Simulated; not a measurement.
# One crystal, many levels of theory: PtS2 (1T monolayer)

What gap does each level of theory give for PtS2 (1T monolayer), and in what time?

Method: density functionals, hybrids and G0W0, plane waves, PAW.

Most raw output is cut from this account.

## Step 1: Starting point

The cell holds 3 atoms: 1 Pt and 2 S. Its edges and angles: a = 3.541 Å, b = 3.541 Å, c = 28.200 Å, α = 90.0°, β = 90.0°, γ = 120.0°. Vacuum lies along c.

Structure file:

```cif
data_structure
_symmetry_space_group_name_H-M 'P 1'
_symmetry_Int_Tables_number 1
_cell_length_a 3.5415
_cell_length_b 3.5415
_cell_length_c 28.2000
_cell_angle_alpha 90.000
_cell_angle_beta 90.000
_cell_angle_gamma 120.000
_cell_volume 306.30
loop_
_atom_site_label
_atom_site_type_symbol
_atom_site_fract_x
_atom_site_fract_y
_atom_site_fract_z
_atom_site_occupancy
Pt1 Pt 0.00000 0.00000 0.50000 1
S2 S 0.33333 0.66667 0.54404 1
S3 S 0.66667 0.33333 0.45596 1
```

The structure was relaxed with PBE-D3(BJ). In the band run's own cell and settings the largest force is 0.06 eV/Å. The runs that relaxed it are not among those shown. Spin-orbit coupling is left out unless a step names it. The Coulomb interaction is cut off across the vacuum.

The logs state that the PAW files were generated under PBE.

## Step 2: PBE on the 6×6×1 mesh

Levels along a band path and on the mesh show where this functional puts the band edges.

This step: DFT, PBE, plane waves, PAW; PAW set soft_1.

File input.yaml:

```yaml
crystal:
  lattice:
    - [3.5414836412, 0.0, 0.0]
    - [-1.7707418206, 3.0670148003, 0.0]
    - [0.0, 0.0, 28.2]
  atoms:
    - { symbol: Pt, position: [0.0, 0.0, 0.5] }
    - { symbol: S, position: [0.3333333333, 0.6666666667, 0.5440355586] }
    - { symbol: S, position: [0.6666666667, 0.3333333333, 0.4559644414] }
  periodic: [true, true, false]
kpoints:
  mp_grid: { grid: [6, 6, 1] }
  band_path:
    path:
      - [0, 0, 0]
      - [0.5, 0, 0]
      - [0.3333333333333, 0.3333333333333, 0]
      - [0, 0, 0]
    npoints: 10
hamiltonian:
  xc: pbe
  pseudopotentials: { kind: paw, paw: { folder: soft_1 } }
scf:
  occupations: { method: fermi_dirac, width: 0.02 }
  n_extra_bands: 5
output:
  eigenvalues: true
  forces: true
  stress: true
  write_density: true
  write_potential: true
  elf: true
  volumetric_format: npy
```

On the command line:

```console
$ dft run input.yaml --threads 4 --pin off --max-ram 17510MiB --backend cpu --events-out ev --progress --plain --runs-dir out
```

Wall time 2.3 s (4 threads of Arm Neoverse V1, shared host); peak memory 0.52 GiB; 8.3 s of CPU time.

Numbers from this step:

| Quantity | Value |
| --- | --- |
| filled bands | 15 |
| gap | 1.819 eV |
| valence top at | k = (0.150, 0.000, 0.000) |
| conduction bottom at | k = (0.250, 0.000, 0.000) |
| least direct gap | 1.939 eV |
| cell height | 28.20 Å |
| thickness between outer atoms | 2.484 Å |
| ionisation potential (top face) | 6.360 eV |
| electron affinity (top face) | 4.542 eV |

Over mesh and path the gap is 1.819 eV, from k = (0.150, 0.000, 0.000) to k = (0.250, 0.000, 0.000). The least direct gap found is 1.939 eV, at k = (0.200, 0.000, 0.000). On the 6×6×1 mesh alone the same run gives 2.081 eV, so that mesh misses an edge of PBE: 2.081 − 1.819 = +0.262 eV. The program's warnings for this run: xc potential rough in thin density.

## Step 3: PBE+SOC on the 6×6×1 mesh

This run has two-component orbitals with spin-orbit coupling.

This step: DFT, PBE with spin-orbit coupling, plane waves, PAW; PAW set soft_1.

File input.yaml:

```yaml
crystal:
  lattice:
    - [3.5414836412, 0.0, 0.0]
    - [-1.7707418206, 3.0670148003, 0.0]
    - [0.0, 0.0, 28.2]
  atoms:
    - { symbol: Pt, position: [0.0, 0.0, 0.5] }
    - { symbol: S, position: [0.3333333333, 0.6666666667, 0.5440355586] }
    - { symbol: S, position: [0.6666666667, 0.3333333333, 0.4559644414] }
  periodic: [true, true, false]
kpoints:
  mp_grid: { grid: [6, 6, 1] }
  band_path:
    path:
      - [0.0, 0.0, 0.0]
      - [0.5, 0.0, 0.0]
      - [0.3333333333, 0.3333333333, 0.0]
      - [0.15, 0.0, 0.0]
      - [0.25, 0.0, 0.0]
      - [0.2, 0.0, 0.0]
    npoints: 1
hamiltonian:
  xc: pbe
  pseudopotentials: { kind: paw_fr, paw: { folder: soft_1 } }
scf:
  occupations: { method: fixed }
  n_extra_bands: 10
magnetization:
  noncollinear: true
  spin_orbit: true
output:
  eigenvalues: true
  forces: true
  stress: true
```

It took 9.5 s on 4 threads; peak memory 1.1 GiB.

This step gave:

```
gap                             : 1.779 eV
valence top at                  : k = (0.150, 0.000, 0.000)
conduction bottom at            : k = (0.250, 0.000, 0.000)
least direct gap                : 1.860 eV
cell height                     : 28.20 Å
thickness between outer atoms   : 2.484 Å
ionisation potential (top face) : 6.288 eV
electron affinity (top face)    : 4.509 eV
```

Over mesh and listed points the gap is 1.779 eV, from k = (0.150, 0.000, 0.000) to k = (0.250, 0.000, 0.000). The least direct gap found is 1.860 eV, at k = (0.200, 0.000, 0.000). On the 6×6×1 mesh alone the same run gives 2.019 eV, so that mesh misses an edge of PBE+SOC: 2.019 − 1.779 = +0.240 eV. PBE+SOC against PBE: 1.779 − 1.819 = −0.040 eV, with the same mesh, set of files (read in its fully relativistic form for the spin-orbit run) and cutoff, and both edges at the same k points. The spin-orbit run sees mesh and listed points alone, so its gap is an upper bound: the coupling can move an edge off these points, and the change over the zone, its sign included where it is small, is not known.

## Step 4: HSE06 on the 6×6×1 mesh

HSE06 mixes in a quarter of exact exchange at short range.

This step: DFT, HSE06, plane waves, PAW; PAW set soft_1.

input.yaml, the sections that differ from step 3:

```yaml
hamiltonian:
  xc: hse06
  pseudopotentials: { kind: paw, paw: { folder: soft_1 } }
scf:
  occupations: { method: fixed }
  n_extra_bands: 5
output:
  eigenvalues: true
# crystal, kpoints: as in step 3
# magnetization: removed
```

Elapsed: 62 s, on 4 threads; peak memory 3.7 GiB; 3.8 min of CPU time.

Numbers from this step:

| Quantity | Value |
| --- | --- |
| gap | 2.674 eV |
| valence top at | k = (0.167, 0.167, 0.000) |
| conduction bottom at | k = (0.250, 0.000, 0.000) |
| least direct gap | 2.854 eV |
| ionisation potential (top face) | 7.048 eV |
| electron affinity (top face) | 4.374 eV |
| exact-exchange fraction | 0.25 |

Over mesh and listed points the gap is 2.674 eV, from k = (0.167, 0.167, 0.000) to k = (0.250, 0.000, 0.000). The least direct gap found is 2.854 eV, at k = (0.250, 0.000, 0.000). On the 6×6×1 mesh alone the same run gives 2.934 eV, so that mesh misses an edge of HSE06: 2.934 − 2.674 = +0.260 eV. HSE06 against PBE: 2.674 − 1.819 = +0.855 eV. Mesh, set of files and cutoff are the same, but the valence top lies at another k point, so this need not be the shift of one pair of states.

## Step 5: G0W0@PBE, 6×6×1 mesh, 451 empty bands, screening to 75 eV, PAW set soft_1 files

G0W0 replaces the xc potential by a self-energy built once from the orbitals of the start. Levels are corrected in the window of bands that the input names, at points of the mesh.

This step: G0W0 on PBE, plane waves, PAW; PAW set soft_1.

File input.yaml:

```yaml
crystal:
  lattice:
    - [3.5414836412, 0.0, 0.0]
    - [-1.7707418206, 3.0670148003, 0.0]
    - [0.0, 0.0, 28.2]
  atoms:
    - { symbol: Pt, position: [0.0, 0.0, 0.5] }
    - { symbol: S, position: [0.3333333333, 0.6666666667, 0.5440355586] }
    - { symbol: S, position: [0.6666666667, 0.3333333333, 0.4559644414] }
  periodic: [true, true, false]
kpoints:
  mp_grid: { grid: [6, 6, 1] }
hamiltonian:
  xc: pbe
  pseudopotentials: { kind: paw, paw: { folder: soft_1 } }
scf:
  occupations: { method: fixed }
  convergence: { dr2_threshold: 1.0e-10 }
gw:
  n_empty_bands: 451
  ecut_chi: 75.0
  qp_bands: [v2, c2]
  qp_kpoints: band_edges
  screening: { model: contour_deformation }
```

Run time: 1.9 min. Hardware: 4 threads; peak memory 2.5 GiB.

Numbers from this step:

```yaml
bands_summed: 466
plane_waves_in_the_screening_matrix: 477
g0w0_gap_over_the_corrected_points: 3.121 eV
k_of_the_valence_top: 0.1667, 0.1667, 0
k_of_the_conduction_bottom: 0, 0.1667, 0
starting_gap_on_the_mesh: 2.081 eV
z_at_the_valence_top: 0.7134
z_at_the_conduction_bottom: 0.7282
least_direct_g0w0_gap_over_the_corrected_points: 3.128 eV
```

Over 6 of 7 irreducible mesh points the G0W0 gap is 3.121 eV, from k = (0.167, 0.167, 0.000) to k = (0.000, 0.167, 0.000). The PBE gap of this run on the mesh is 2.081 eV. The two states that bound the G0W0 gap lie that far apart at the start, so the correction of the gap is 3.121 − 2.081 = +1.040 eV.

## Step 6: The ladder

Each gap is the least one over the points named; times are wall times on shared hosts, not benchmarks. A G0W0 time includes the run's own self-consistent start. Runs with listed points see these and the mesh alone, so an edge that moves elsewhere is missed. Rows marked * are further runs, not shown as steps, whose inputs differ from the G0W0 step on the same start in the columns given; solver thresholds can differ too.

```
    level   mesh       files, cutoff  bands summed, screening                          points  gap (eV)            valence top      conduction bottom  least direct gap (eV)     time
      PBE  6×6×1  soft_1 PAW, 420 eV                        -                   mesh and path     1.819  (0.150, 0.000, 0.000)  (0.250, 0.000, 0.000)                  1.939    2.3 s
  PBE+SOC  6×6×1  soft_1 PAW, 420 eV                        -          mesh and listed points     1.779  (0.150, 0.000, 0.000)  (0.250, 0.000, 0.000)                  1.860    9.5 s
    HSE06  6×6×1  soft_1 PAW, 420 eV                        -          mesh and listed points     2.674  (0.167, 0.167, 0.000)  (0.250, 0.000, 0.000)                  2.854     62 s
G0W0@PBE*  6×6×1  soft_1 PAW, 420 eV               197, 41 eV  6 of 7 irreducible mesh points     3.081  (0.167, 0.167, 0.000)  (0.000, 0.167, 0.000)                  3.105     25 s
 G0W0@PBE  6×6×1  soft_1 PAW, 420 eV               466, 75 eV  6 of 7 irreducible mesh points     3.121  (0.167, 0.167, 0.000)  (0.000, 0.167, 0.000)                  3.128  1.9 min
```

## Step 7: Results

```
PBE, over mesh and path                                          : 1.819 eV
PBE+SOC, over mesh and listed points                             : 1.779 eV
HSE06, over mesh and listed points                               : 2.674 eV
G0W0@PBE (466 bands, 6×6×1), over 6 of 7 irreducible mesh points : 3.121 eV
known limits                                                     : finite bands, screening cutoff and k mesh; no spin-orbit coupling in G0W0; no spin polarisation
```

In words: The rows run from 1.779 eV (PBE+SOC) to 3.121 eV (G0W0@PBE (466 bands, 6×6×1)). They differ in bands and screening cutoff of G0W0 and the points over which the gap was sought as well as in level, so only pairs that share these are like for like. PBE+SOC against PBE: 1.779 − 1.819 = −0.040 eV, with the same mesh, set of files (read in its fully relativistic form for the spin-orbit run) and cutoff, and both edges at the same k points. The spin-orbit run sees mesh and listed points alone, so its gap is an upper bound: the coupling can move an edge off these points, and the change over the zone, its sign included where it is small, is not known. G0W0@PBE (466 bands, 6×6×1) moves the gap of its own start on the mesh by 3.121 − 2.081 = +1.040 eV, between the same two levels. Over mesh and path, PBE puts the valence top at k = (0.150, 0.000, 0.000) and conduction bottom at k = (0.250, 0.000, 0.000), where no G0W0 correction was computed. The G0W0 gap over the whole zone is therefore not known from this run; at its settings it can only be equal to or under the 3.121 eV found, and no correction is carried over from another point. For the start itself the gap is 1.819 eV over mesh and path and 2.081 eV on the mesh of the G0W0 run. What spin-orbit coupling does to the G0W0 levels was not computed, so no sum with the G0W0 gap is formed. For G0W0@PBE: from 197 bands and 41 eV to 466 bands and 75 eV the gap moves by 3.121 − 3.081 = +0.040 eV; bands and screening cutoff rise together, so their parts are not told apart. Two runs can't test a law of convergence, so the limit is not known. The G0W0 runs are scalar-relativistic. The runs have no spin polarisation, and the cell holds Pt; whether a magnetic state lies lower is not shown here. Where d states form a band edge, one-shot GW is known to depend on its start; the orbital character of the edges was not analysed here. No pair of G0W0 runs that differ in the mesh alone is shown (6×6×1 is a supercell whose nearest images lie 21 Å apart), so the error from the mesh is not known here. G0W0 is shown with one set of atomic data (soft_1 PAW), so the error from the files is not known here.

[Paths, hosts, dates, memory and timing lines, banners, echoed tables and standing remarks are left out of the program output.]

[Logs are printed without paths, hosts, clocks, repeated set-up lines and the standing remarks that a program may print on its own settings, such as how far it seeks lower states.]

[Runs of the session that timed out or met a known fault of the program may be left out.]

[Cells called generated may have been cut or substituted from an entry of the Crystallography Open Database or the Materials Project.]

[Hosts, paths, dates, database ids (printed as entryN), source tags and the programs' standing remarks are cut or masked in the printed files.]
